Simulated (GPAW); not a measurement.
Computed results, one entry a study.

**A Na chain with a Ti atom on top of one atom: relaxation, then transmission at several levels**

The cell holds 16 atoms: 15 Na and 1 Ti. Its edges and angles: a = 9.000 Å, b = 9.000 Å, c = 49.500 Å, α = 90.0°, β = 90.0°, γ = 90.0°. Regions: left lead, 7 atoms (7 Na); channel, 2 atoms (1 Na and 1 Ti); right lead, 7 atoms (7 Na). Vacuum lies along a and b. The structure is stacked along c, and the current runs across the ab planes.

| Quantity | Value |
| --- | --- |
| method | GPAW LCAO, PAW setups; Landauer transmission from Green's functions with principal layers (ASE), zero bias (and 2 further levels or steps) |
| program | GPAW 26.7.0 |
| settings of one run | DZP basis, PBE, grid spacing 0.2 Å, smearing width 0.1 eV, energies (-2, 2, 0.025) eV, broadening 0.0001 eV, 1×1×2 SCF mesh, 9 k-points along the leads, period 13.2 Å, temperature 300 K, bias (0.1, 0.2, 0.5, 1, 1.5, 2) V |
| cost | 7 runs, 2 h in all on 1 thread of Arm Neoverse N1, shared host (the runs of this entry) |
| notes | The leads kept an estimated spacing and the cell its length, so the junction may be under some tension or compression. The geometry comes from the orbital basis, which tends to overbind, and kept the symmetry of the start, so a structure of lower symmetry may lie lower. The run had no spin polarisation, so a magnetic state, which chains and small molecules with open shells often have, wasn’t tested. The currents use the zero-bias T(E) throughout, which holds only while the bias is small against the distance to the nearest feature. Within about eight thermal energies of the Fermi level ln T(E) bends sharply from one computed energy to the next, or the lead’s channel count changes, so the thermal averages, above all the thermopower, rest on an interpolation that may be rough. |
| conductance | 0.723 G₀ |
| transmission at the Fermi level, mean of the spins | 0.978 |
| open channels of the lead there | 1 |

In the dzp basis the junction conducts 0.723 G₀ at 300 K, with T = 0.978 a spin at the Fermi level; no smaller basis tried comes within 10 % of that conductance. Relaxation moved atoms by up to 1.1 Å and took the conductance from 0.651 to 0.723 G₀, as a ratio a smaller change than the step from dzp to the minimal basis.

[Hosts, paths, dates, database ids (printed as entryN), source tags and the programs' standing remarks are cut or masked in the printed files.]
